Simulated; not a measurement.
# The self-interstitial Si_i (4-fold void) in SiC (F-43m) at charge +3

How does the lattice of SiC (F-43m) respond to Si_i (4-fold void) at charge +3, and which states lie at the filling edge? The model is a cell of 54 host atoms with 1 Si put in.

Method: plane-wave PAW DFT, r2SCAN; relaxation and single points of a defect supercell at fixed charge in a uniform background.

## Step 1: Set-up

The cell holds 55 atoms: 28 Si and 27 C. Cell: a = 9.242 Å, b = 9.242 Å, c = 9.242 Å, α = 60.0°, β = 60.0°, γ = 60.0°. It derives from SiC (space group F-43m). Nearest the centre at fractional (0.250, 0.917, 0.250): Si55 at 0.00 Å, Si21 at 1.89 Å, Si3 at 1.89 Å, Si19 at 1.89 Å, Si33 at 1.89 Å, C4 at 2.18 Å, C20 at 2.18 Å, C2 at 2.18 Å. The cell carries charge +3.

Structure file:

```xyz
55
Lattice="0.0000 6.5349 6.5349 6.5349 0.0000 6.5349 6.5349 6.5349 0.0000" Properties=species:S:1:pos:R:3 pbc="T T T"
Si    0.0000    0.0000    0.0000
C     1.0891    1.0891    1.0891
Si    2.1783    2.1783    0.0000
C     3.2674    3.2674    1.0891
Si    4.3566    4.3566    0.0000
C     5.4457    5.4457    1.0891
Si    2.1783    0.0000    2.1783
C     3.2674    1.0891    3.2674
Si    4.3566    2.1783    2.1783
C     5.4457    3.2674    3.2674
Si    6.5349    4.3566    2.1783
C     7.6240    5.4457    3.2674
Si    4.3566    0.0000    4.3566
C     5.4457    1.0891    5.4457
Si    6.5349    2.1783    4.3566
C     7.6240    3.2674    5.4457
Si    8.7132    4.3566    4.3566
C     9.8023    5.4457    5.4457
Si    0.0000    2.1783    2.1783
C     1.0891    3.2674    3.2674
Si    2.1783    4.3566    2.1783
C     3.2674    5.4457    3.2674
Si    4.3566    6.5349    2.1783
C     5.4457    7.6240    3.2674
Si    2.1783    2.1783    4.3566
C     3.2674    3.2674    5.4457
Si    4.3566    4.3566    4.3566
C     5.4457    5.4457    5.4457
Si    6.5349    6.5349    4.3566
C     7.6240    7.6240    5.4457
Si    4.3566    2.1783    6.5349
C     5.4457    3.2674    7.6240
Si    6.5349    4.3566    6.5349
C     7.6240    5.4457    7.6240
Si    8.7132    6.5349    6.5349
C     9.8023    7.6240    7.6240
Si    0.0000    4.3566    4.3566
C     1.0891    5.4457    5.4457
Si    2.1783    6.5349    4.3566
C     3.2674    7.6240    5.4457
Si    4.3566    8.7132    4.3566
C     5.4457    9.8023    5.4457
Si    2.1783    4.3566    6.5349
C     3.2674    5.4457    7.6240
Si    4.3566    6.5349    6.5349
C     5.4457    7.6240    7.6240
Si    6.5349    8.7132    6.5349
C     7.6240    9.8023    7.6240
Si    4.3566    4.3566    8.7132
C     5.4457    5.4457    9.8023
Si    6.5349    6.5349    8.7132
C     7.6240    7.6240    9.8023
Si    8.7132    8.7132    8.7132
C     9.8023    9.8023    9.8023
Si    7.6240    3.2674    7.6240
```

The host's dielectric constants go in as inputs: 7.06 for the electrons alone, 10.43 with the ions, computed on the host (DFPT, PBEsol, on the r2SCAN cell), and a cell off the functional's own equilibrium shifts the ionic part.

The cell's shortest repeat is 9.2 Å.

The total moment is held at 1 μB.

## Step 2: Relaxing the atoms, r2SCAN

Random displacements of about 0.05 Å break the site symmetry at the start, so that the relaxation can reach a distorted minimum if there is one. Forces are taken on a 2×2×2 shifted mesh. The cell holds 3 electrons fewer than the neutral one, with a uniform background that keeps it neutral on the whole. The electron count is odd, so at least one spin is unpaired; this run locks the moment at 1 μB.

File qp3_M1.relax/input.yaml:

```yaml
crystal:
  lattice:
    - [0.0, 2.17829624, 2.17829624]
    - [2.17829624, 0.0, 2.17829624]
    - [2.17829624, 2.17829624, 0.0]
  atoms:
    - { symbol: Si, position: [0.0, 0.0, 0.0] }
    - { symbol: C, position: [0.25, 0.25, 0.25] }
  supercell: [3, 3, 3]
  defects: [{ interstitial: { symbol: Si, position: [0.25, 0.916667, 0.25] } }]
total_charge: 3
basis:
  ecutwfc: 500
  xc_grid: 2
hamiltonian:
  xc: r2scan
  pseudopotentials: { kind: paw, paw: { folder: soft_1 } }
kpoints:
  mp_grid: { grid: [2, 2, 2], shift: [0.5, 0.5, 0.5] }
magnetization:
  spin_polarized: true
  initial_magnetization: 1
  spin_locking: { lock_magnetization: hard }
scf:
  occupations: { method: fixed }
  max_iter: 100
output:
  forces: true
  charged_corrections: { epsilon: 7.06, static_epsilon: 10.43 }
relax:
  f_tol: 0.02
  max_steps: 80
  random_displacement: { amplitude: 0.05, seed: 4356 }
checkpoint:
  write: "../qp3_M1.relax.run"
  compress: false
  write_wavefunctions: true
  write_every: 100000
```

Command:

```sh
> dft run input.yaml --threads 4 --pin off --max-ram 7536MiB --backend cpu --events-out ev --progress --plain --runs-dir out
```

Numbers of over 12 decimals in the logs are rounded to 6 here.

What it wrote:

```text
[... repeated set-up lines and file paths are left out, and long positions are rounded to six places ...]
Warning: This run holds its total moment fixed (magnetization.spin_locking.lock_magnetization: hard) and mixes its density by anderson or broyden (scf.mixing.algorithm, typed or taken by auto). [...]
Engine: dft, aarch64-unknown-linux-gnu
Pseudopotentials: kind: paw
Pseudopotential: Si, paw, valence charge 4, recommended cutoff 500 eV (meta_gga), soft_1/Si.paw
Pseudopotential: C, paw, valence charge 4, recommended cutoff 500 eV (meta_gga), soft_1/C.paw
Functional definition: r2SCAN
  parameter k0 = 0.174
  parameter k1 = 0.065
  parameter a1 = 4.9479
  exchange = r2scan_x(k0 = k0, k1 = k1, a1 = a1)
  correlation = r2scan_c
Crystal: 55 atoms, lattice volume = 558.142 Å³
Basis set: ecut = 500 eV, 14163 PW (Γ), exchange–correlation on 144×144×144 points (8 copies of the dense FFT grid, shifted against one another)
Bands: 164, of which v1, the nominal top of the filled ones, is band 109 counted from 1 (108 counted from 0)
Symmetry: 1 space group operations
k-points: 4 of 8 (time reversal used)
Non-local potential: Si, projectors of the file, l = 0: 2, l = 1: 2, l = 2: 1
Non-local potential: C, projectors of the file, l = 0: 2, l = 1: 2, l = 2: 1
PAW form: soft (Blöchl's): semilocal exchange-correlation on the pseudo side does not see the compensation charge
PAW frozen core: Si, regenerated for the run's functional (the file was generated under x = pbe(κ = 0.804, μ = 0.219515), c = pbe(β = 0.066725))
PAW frozen core: C, regenerated for the run's functional (the file was generated under x = pbe(κ = 0.804, μ = 0.219515), c = pbe(β = 0.066725))
PAW one-centre angular grid: Si, 302 points (default); XC on 160 Gauss nodes
PAW one-centre angular grid: C, 302 points (default); XC on 219 of its mesh's 2255 points in the sphere
Initial density: superposition of atomic densities (chi_scale 0.1, normalization cell)
Starting moments: Σ|m| = 1 μB on 55 of 55 sites
Initial wavefunctions: pseudopotential atomic-orbital guess
Functional: x = r2scan, c = r2scan; τ floored in thin density (d = 2e-4 eV/Å³)
SCF iter   1: F=—  HF=-24759.538139 eV  |F-HF|=—  |Δ(HF+E_count)|=         —  Δρ=7.41e-2 (↑7.40e-2 ↓7.41e-2)  dr2=1.53e2  dr2_τ=3.75e0  dr2_m=3.63e-2  M=1.000 μB ∫|m|=1.002 μB  β_m=1.20  ethr=3.10e-3  ⟨swp⟩=5.9  Hψ=4601  notcnv=0  defer=421
preconditioner: auto → Resta (q_TF=auto, 2.331 Å⁻¹)  ε∞=3.9  [insulator: Δε(μ)=1.552 eV  Ē_g=13.618 eV  n_scr=112 (ndim 8)  ℏωp=23.2 eV  f_vac=0.000  ε∞_Penn≈3.9]
spin=Collinear: Resta preconditioning applied to the charge; magnetization (m = ρ↑ − ρ↓) channel mixes plain (no charge-response kernel on spin).
SCF iter   2: F=—  HF=-24728.962012 eV  |F-HF|=—  |Δ(HF+E_count)|=    3.06e1  Δρ=4.31e-2 (↑4.31e-2 ↓4.30e-2)  dr2=5.04e1  dr2_τ=2.09e-1  dr2_m=6.49e-4  M=1.000 μB ∫|m|=1.083 μB  β_m=1.20  ethr=3.10e-3  ⟨swp⟩=3.0  Hψ=2301  notcnv=0  defer=419  κ⁻¹=1.0e0(r=1)
SCF iter   3: F=—  HF=-24719.150847 eV  |F-HF|=—  |Δ(HF+E_count)|=    9.81e0  Δρ=1.62e-2 (↑1.62e-2 ↓1.62e-2)  dr2=4.35e0  dr2_τ=1.85e-2  dr2_m=7.76e-4  M=1.000 μB ∫|m|=1.118 μB  β_m=1.20  ethr=3.10e-3  ⟨swp⟩=3.0  Hψ=2065  notcnv=0  defer=419  κ⁻¹=6.0e-2(r=2)
SCF iter   4: F=—  HF=-24719.482817 eV  |F-HF|=—  |Δ(HF+E_count)|=   3.32e-1  Δρ=1.06e-2 (↑1.06e-2 ↓1.06e-2)  dr2=1.52e0  dr2_τ=7.65e-3  dr2_m=1.82e-4  M=1.000 μB ∫|m|=1.098 μB  β_m=1.20  ethr=2.00e-3  ⟨swp⟩=3.0  Hψ=1836  notcnv=0  defer=427  κ⁻¹=4.3e-3(r=3)
SCF iter   5: F=—  HF=-24719.708144 eV  |F-HF|=—  |Δ(HF+E_count)|=   2.25e-1  Δρ=1.71e-3 (↑1.58e-3 ↓1.71e-3)  dr2=7.10e-2  dr2_τ=4.56e-4  dr2_m=4.10e-4  M=1.000 μB ∫|m|=1.079 μB  β_m=1.20  ethr=6.99e-4  ⟨swp⟩=3.6  Hψ=1802  notcnv=0  defer=428  κ⁻¹=1.2e-4(r=4)
SCF iter   6: F=—  HF=-24719.708201 eV  |F-HF|=—  |Δ(HF+E_count)|=   5.74e-5  Δρ=7.15e-4 (↑7.15e-4 ↓7.10e-4)  dr2=1.05e-2  dr2_τ=1.17e-4  dr2_m=2.18e-4  M=1.000 μB ∫|m|=1.086 μB  β_m=1.20  ethr=3.27e-5  ⟨swp⟩=3.2  Hψ=1753  notcnv=0  defer=428  κ⁻¹=7.5e-5(r=5)
SCF iter   7: F=—  HF=-24719.710602 eV  |F-HF|=—  |Δ(HF+E_count)|=   2.40e-3  Δρ=4.04e-4 (↑3.97e-4 ↓4.04e-4)  dr2=2.18e-3  dr2_τ=1.33e-5  dr2_m=7.99e-6  M=1.000 μB ∫|m|=1.084 μB  β_m=1.20  ethr=4.86e-6  ⟨swp⟩=3.2  Hψ=1522  notcnv=0  defer=428  κ⁻¹=8.1e-6(r=6)
SCF iter   8: F=—  HF=-24719.710841 eV  |F-HF|=—  |Δ(HF+E_count)|=   2.39e-4  Δρ=2.49e-4 (↑2.40e-4 ↓2.49e-4)  dr2=7.17e-4  dr2_τ=5.51e-6  dr2_m=5.63e-6  M=1.000 μB ∫|m|=1.083 μB  β_m=1.20  ethr=1.00e-6  ⟨swp⟩=1.9  Hψ=1505  notcnv=0  defer=428  κ⁻¹=4.3e-6(r=7)
SCF iter   9: F=—  HF=-24719.711224 eV  |F-HF|=—  |Δ(HF+E_count)|=   3.83e-4  Δρ=3.99e-5 (↑3.90e-5 ↓3.99e-5)  dr2=2.82e-5  dr2_τ=1.86e-7  dr2_m=8.40e-7  M=1.000 μB ∫|m|=1.083 μB  β_m=1.20  ethr=3.30e-7  ⟨swp⟩=2.5  Hψ=1967  notcnv=0  defer=428  κ⁻¹=2.7e-7(r=8)
SCF iter  10: F=—  HF=-24719.711233 eV  |F-HF|=—  |Δ(HF+E_count)|=   8.73e-6  Δρ=2.03e-5 (↑2.03e-5 ↓1.98e-5)  dr2=7.85e-6  dr2_τ=3.31e-8  dr2_m=4.81e-8  M=1.000 μB ∫|m|=1.083 μB  β_m=1.20  ethr=4.61e-9  ⟨swp⟩=4.0  Hψ=3746  notcnv=0  κ⁻¹=1.4e-7(r=8)
SCF iter  11: F=—  HF=-24719.711231 eV  |F-HF|=—  |Δ(HF+E_count)|=   2.11e-6  Δρ=9.04e-6 (↑8.97e-6 ↓9.04e-6)  dr2=1.20e-6  dr2_τ=1.01e-8  dr2_m=4.50e-8  M=1.000 μB ∫|m|=1.083 μB  β_m=1.20  ethr=3.62e-9  ⟨swp⟩=3.5  Hψ=3194  notcnv=0  κ⁻¹=3.2e-7(r=8)
SCF iter  12: F=-24719.711231 eV  HF=-24719.711231 eV  |F-HF|=1.16e-7  |Δ(HF+E_count)|=   1.49e-7  Δρ=4.68e-6 (↑4.68e-6 ↓4.47e-6)  dr2=3.39e-7  dr2_τ=2.10e-9  dr2_m=3.01e-9  M=1.000 μB ∫|m|=1.083 μB  ethr=5.51e-10  ⟨swp⟩=3.0  Hψ=3051  notcnv=0
SCF 1 converged in 12 iterations: F = -24719.711231 eV  dr2 = 3.39e-7
  greatest PAW one-centre occupation: 0.882 electrons in one spin orbital (limit 2), on the Si atom at site 54 (counted from 0), in its partial waves of l = 0
relax step   1: F+E_penalty+E_count = -24719.71123090 eV  Δ(F+E_penalty+E_count) = +0.000e0 eV  max|allowed force component| = 9.918e0 eV/Å  Δτ_max = 0.0000 Å  (12 SCF iters, dr2 threshold 1.00e-5 eV, accepted)
[... the SCF cycles and remarks between the steps are left out from here to the last step ...]
relax step   2: F+E_penalty+E_count = -24727.05225644 eV  Δ(F+E_penalty+E_count) = -7.341e0 eV  max|allowed force component| = 3.241e0 eV/Å  Δτ_max = 0.1957 Å  (8 SCF iters, dr2 threshold 1.00e-4 eV, accepted)
relax step   3: F+E_penalty+E_count = -24728.18313447 eV  Δ(F+E_penalty+E_count) = -1.131e0 eV  max|allowed force component| = 8.624e-1 eV/Å  Δτ_max = 0.2000 Å  (8 SCF iters, dr2 threshold 1.00e-4 eV, accepted)
[...]
relax step  16: F+E_penalty+E_count = -24731.12997858 eV  Δ(F+E_penalty+E_count) = -3.028e-3 eV  max|allowed force component| = 7.191e-2 eV/Å  Δτ_max = 0.0097 Å  (7 SCF iters, dr2 threshold 2.33e-6 eV, accepted)
relax step  17: F+E_penalty+E_count = -24731.13052407 eV  Δ(F+E_penalty+E_count) = -5.455e-4 eV  max|allowed force component| = 4.047e-2 eV/Å  Δτ_max = 0.0041 Å  (6 SCF iters, dr2 threshold 7.16e-7 eV, accepted)
SCF iter   1: F=—  HF=-24731.131063 eV  |F-HF|=—  |Δ(HF+E_count)|=         —  Δρ=7.02e-5 (↑6.79e-5 ↓7.02e-5)  dr2=1.25e-4  dr2_τ=9.06e-6  dr2_m=1.31e-7  M=1.000 μB ∫|m|=1.050 μB  β_m=1.20  ethr=8.29e-7  ⟨swp⟩=5.0  Hψ=2615  notcnv=0  defer=427
SCF iter   2: F=—  HF=-24731.131074 eV  |F-HF|=—  |Δ(HF+E_count)|=   1.16e-5  Δρ=4.97e-5 (↑4.93e-5 ↓4.97e-5)  dr2=5.74e-5  dr2_τ=8.59e-8  dr2_m=5.92e-9  M=1.000 μB ∫|m|=1.050 μB  β_m=1.20  ethr=5.74e-8  ⟨swp⟩=2.5  Hψ=1764  notcnv=0  defer=403  κ⁻¹=1.0e0(r=1)
SCF iter   3: F=—  HF=-24731.130837 eV  |F-HF|=—  |Δ(HF+E_count)|=   2.38e-4  Δρ=2.04e-5 (↑2.03e-5 ↓2.04e-5)  dr2=9.57e-6  dr2_τ=3.00e-8  dr2_m=4.61e-9  M=1.000 μB ∫|m|=1.050 μB  β_m=1.20  ethr=2.64e-8  ⟨swp⟩=2.2  Hψ=1492  notcnv=0  defer=396  κ⁻¹=1.3e-1(r=2)
SCF iter   4: F=—  HF=-24731.130836 eV  |F-HF|=—  |Δ(HF+E_count)|=   6.87e-7  Δρ=9.27e-6 (↑9.27e-6 ↓9.17e-6)  dr2=2.57e-6  dr2_τ=7.02e-9  dr2_m=2.65e-10  M=1.000 μB ∫|m|=1.050 μB  β_m=1.20  ethr=4.41e-9  ⟨swp⟩=2.2  Hψ=1688  notcnv=0  defer=396  κ⁻¹=1.2e-2(r=3)
SCF iter   5: F=—  HF=-24731.130836 eV  |F-HF|=—  |Δ(HF+E_count)|=   1.40e-9  Δρ=2.91e-6 (↑2.81e-6 ↓2.91e-6)  dr2=1.79e-7  dr2_τ=7.02e-10  dr2_m=5.35e-10  M=1.000 μB ∫|m|=1.050 μB  β_m=1.20  ethr=1.19e-9  ⟨swp⟩=2.5  Hψ=1705  notcnv=0  defer=396  κ⁻¹=1.1e-3(r=4)
SCF iter   6: F=-24731.130836 eV  HF=-24731.130836 eV  |F-HF|=3.10e-9  |Δ(HF+E_count)|=   3.49e-8  Δρ=1.56e-6 (↑1.52e-6 ↓1.56e-6)  dr2=5.06e-8  dr2_τ=1.82e-10  dr2_m=1.83e-10  M=1.000 μB ∫|m|=1.050 μB  ethr=4.61e-11  ⟨swp⟩=4.0  Hψ=3638  notcnv=0
SCF 18 converged in 6 iterations: F = -24731.130836 eV  dr2 = 5.06e-8
relax step  18: F+E_penalty+E_count = -24731.13083599 eV  Δ(F+E_penalty+E_count) = -3.119e-4 eV  max|allowed force component| = 3.749e-3 eV/Å  Δτ_max = 0.0017 Å  (6 SCF iters, accepted)
NSCF: frozen V_eff on 4 k-points
the band table was solved once a step of the walk had ended and its energy, with any forces and stress, was formed, with the checks that follow a solve (7895 applications of the Hamiltonian). They found nothing against the state; [...]
iter 1 solved again at ethr=2.34e-11 eV; its pass at ethr=3.10e-3 eV (dr2=5.07e-8 eV) is discarded
SCF iter   1: F=—  HF=-24731.130836 eV  |F-HF|=—  |Δ(HF+E_count)|=         —  Δρ=1.56e-6 (↑1.52e-6 ↓1.56e-6)  dr2=5.07e-8  dr2_τ=1.82e-10  dr2_m=1.83e-10  M=1.000 μB ∫|m|=1.050 μB  β_m=1.20  ethr=2.34e-11  ⟨swp⟩=1.0  Hψ=3656  notcnv=0
SCF iter   2: F=-24731.130836 eV  HF=-24731.130836 eV  |F-HF|=1.87e-9  |Δ(HF+E_count)|=   1.85e-9  Δρ=1.12e-6 (↑1.12e-6 ↓1.11e-6)  dr2=2.57e-8  dr2_τ=9.53e-11  dr2_m=3.81e-12  M=1.000 μB ∫|m|=1.050 μB  ethr=2.34e-11  ⟨swp⟩=3.0  Hψ=2710  notcnv=0
SCF 19 converged in 2 iterations: F = -24731.130836 eV  dr2 = 2.57e-8
NSCF: frozen V_eff on 4 k-points
the band table was solved once a step of the walk had ended and its energy, with any forces and stress, was formed, with the checks that follow a solve (4978 applications of the Hamiltonian). They found nothing against the state; [...]
SCF converged after 2 iterations
Stability not checked: this state was not tested for a lower state beside it, because the mixer in use, unlike msr1, does not test its closes by its own steps (another_mixer; see scf.mixing.algorithm and scf.lower_state_search)
Magnetization: 1.0000 μB (109.0000 up, 108.0000 down)
Absolute magnetization: 1.0545 μB (∫|ρ↑−ρ↓|, with the PAW one-centre terms)
Spin contamination: 0.0013 ħ² per cell (⟨S²⟩ above its minimum at these occupations)
Per-site moments (μB) at R_I (Å): [(0.0066903, 0.747222), (0.00406967, 0.757335), (0.00551331, 0.748081), [... 52 left out ...]
Free energy (F): -24731.130836 eV
Harris-Foulkes:  -24731.130836 eV  (|F-HF|=1.87e-9)
Internal energy: -24731.130836 eV  (E = F + TS)
E sigma→0 (E₀):  -24731.130836 eV
Fermi energy:    11.796885 (↑ 11.948206, ↓ 9.517407) eV
--- Per-component energies (eV) ---
  E_band       = 728.532186
  E_kinetic    = 3628.639658
  E_local      = -2552.893456  (includes V_loc(G=0)·N_el)
  E_nonlocal   = 1199.877205
  E_hartree    = 878.500951
  E_xc         = -2768.092058
  E_vxc        = -3199.530438  (∫ρ·V_xc dr)
  E_paw        = -17254.377091  (= ΣΔE_a)
  E_vpaw       = -253.171150  (= ΣTr[D̂ρ^β])
  E_aug_tail   = 0.000408  (compensation charges beyond the density's cutoff)
  E_vtau       = 148.607967  (kinetic-family band-sum trace: ∫τ·v_τ [+ j·A + Jᵃ·Aᵃ] dr)
  E_ewald      = -7859.977430
  E_core_change = -2.809022  (= ΣΔE_core)
  E_smearing   = -0.000000  (= −TS)
  E_closure    = -0.000000  (closes the sum)
  E_deformation_potential = 55.585864  (in the stress; not in F)
  Σ components = -24731.130836   (vs F -24731.130836, Δ=0.00e0)
--- Forces (eV/Å), atoms counted from 1 ---
  atom   1  Si     0.00155701     0.00115958    -0.00129338
  atom   2  C      0.00052949    -0.00023767     0.00046883
  atom   3  Si    -0.00030965    -0.00384983    -0.00183632
  atom   4  C      0.00143234    -0.00001060     0.00030420
  [... 11 atoms left out ...]
  atom  16  C      0.00048471     0.00086357    -0.00032564
  [... 2 atoms left out ...]
  atom  19  Si     0.00060914    -0.00335820    -0.00135546
  atom  20  C      0.00068302    -0.00023791     0.00169250
  atom  21  Si    -0.00116541     0.00144330     0.00068566
  [... 11 atoms left out ...]
  atom  33  Si     0.00053296    -0.00214743    -0.00149779
  atom  34  C      0.00062620     0.00153175     0.00018518
  [... 20 atoms left out ...]
  atom  55  Si    -0.00107388     0.00242832     0.00056750
  max |Σ_I F_I| component: 5.48e-3 eV/Å
--- Charged-cell corrections in eV (Makov–Payne, q = +3.000 e, ε = 10.430) ---
  F (periodic)     = -24731.130836  (uncorrected; the corrections below are reported, never added to it)
  E_corr1          = +2.179406  (monopole, q²α_M/2εL)
  F Makov-Payne    = -24728.951430  (F + E_corr1; no measured alignment; for a localised charge, not one spread in a band: unchecked)
  no potential alignment in this run, which stands beside a crystal: run the host's input off dft write-host-input, and read the two finished runs by dft place-levels (neither reads a slab, a wire or a sheet, whose cell leaves a vacuum)
--- Band table (eV; the first three rows and the last of 8) ---
  k-point 0 ↑: bands = ["-7.4913", "-5.9097", "-5.1547", "-4.9624", [... 156 left out ...] "18.4511", "18.4513", "18.5907", "18.6370"]
  k-point 1 ↑: bands = ["-7.4347", "-5.8969", "-5.5244", "-5.1804", [... 156 left out ...] "18.2337", "18.2691", "18.3088", "18.3938"]
  [... further k-points left out ...]
--- Relaxed structure (18 steps of the walk, 17 accepted, 0 SCFs on fresh bases) ---
  F+E_penalty+E_count = -24731.13083599 eV   max|allowed force component| = 3.749e-3 eV/Å
  atoms:
    - { symbol: Si, position: [-0.013820, 0.017960, -0.014033] }
    - { symbol: C, position: [0.086901, 0.078661, 0.086691] }
    - { symbol: Si, position: [-0.013358, 0.016565, 0.349141] }
    - { symbol: C, position: [0.085676, 0.086795, 0.419347] }
    [... 11 atoms left out ...]
    - { symbol: C, position: [0.086903, 0.754142, 0.411207] }
    [... 2 atoms left out ...]
    - { symbol: Si, position: [0.349359, 0.016554, -0.013567] }
    - { symbol: C, position: [0.419549, 0.086793, 0.085474] }
    - { symbol: Si, position: [0.335099, 0.002358, 0.334905] }
    [... 11 atoms left out ...]
    - { symbol: Si, position: [0.349347, 0.653880, 0.349115] }
    - { symbol: C, position: [0.419548, 0.752923, 0.419343] }
    [... 20 atoms left out ...]
    - { symbol: Si, position: [0.168076, 0.835353, 0.167886] }
```

Wall time 13 min (4 threads of Arm Neoverse V2, shared host); peak memory 3.2 GiB; 48 min of CPU time.

Step by step:

```
step  energy less that of the first step (eV)  largest force component (eV/Å)
   1                                   0.0000                          9.9176
   2                                  -7.3410                          3.2409
   3                                  -8.4719                          0.8624
   4                                  -8.6162                          0.2987
   5                                  -8.5793                          1.7289
   6                                  -8.6693                          0.7844
   7                                  -8.7332                          1.0746
   8                                  -8.8552                          1.1401
   9                                  -9.0666                          0.7714
  10                                  -9.3839                          0.9860
  11                                  -9.6745                          1.4674
  12                                 -10.1820                          1.8146
  13                                 -10.9156                          1.2354
  14                                 -11.4153                          0.1635
  15                                 -11.4157                          0.1933
  16                                 -11.4187                          0.0719
  17                                 -11.4193                          0.0405
  18                                 -11.4196                          0.0037
```

Relaxation step 5 was tried and not accepted.

The atoms that moved most (Å, from the sites as typed, ahead of the random displacement, the mean shift of all atoms taken out):

```
atom      dx      dy      dz  length
Si55  -1.068  -1.068  -1.068   1.850
Si19   0.020   0.020   0.212   0.213
 Si3   0.212   0.020   0.020   0.213
Si33   0.020   0.212   0.020   0.213
 Si1   0.026  -0.178   0.026   0.182
Si15   0.026   0.026  -0.178   0.182
Si31  -0.178   0.026   0.026   0.182
 C14   0.052   0.053   0.052   0.091
```

The largest force component ends at 0.0037 eV/Å, within the tolerance of 0.02 eV/Å. The energy fell by 11.42 eV, counted from the randomly displaced start.

Neighbours of Si55 at the end:

```
atom  distance (Å)
 C14         1.832
  C2         1.836
 C16         1.836
 C32         1.836
 Si3         2.369
Si19         2.369
Si33         2.369
 Si1         2.378
Si15         2.378
Si31         2.378
```

Among the atoms that came to bonding distance: Si55–Si1 2.38 Å (from 3.61); Si55–C14 1.83 Å (from 3.77); Si55–Si15 2.38 Å (from 3.61).

(Continued in part 2 of 2.)

[Logs are printed without paths, hosts, clocks, repeated set-up lines and the standing remarks that a program may print on its own settings, such as how far it seeks lower states.]

[Hosts, paths, dates, database ids (printed as entryN), source tags and the programs' standing remarks are cut or masked in the printed files.]

[A defect's name tells the site on which it was built; relaxed atoms can leave that site.]

[For some hosts the program warned that the k-mesh of the response run may be too coarse for force constants and the static dielectric constant; such warnings are not shown here.]
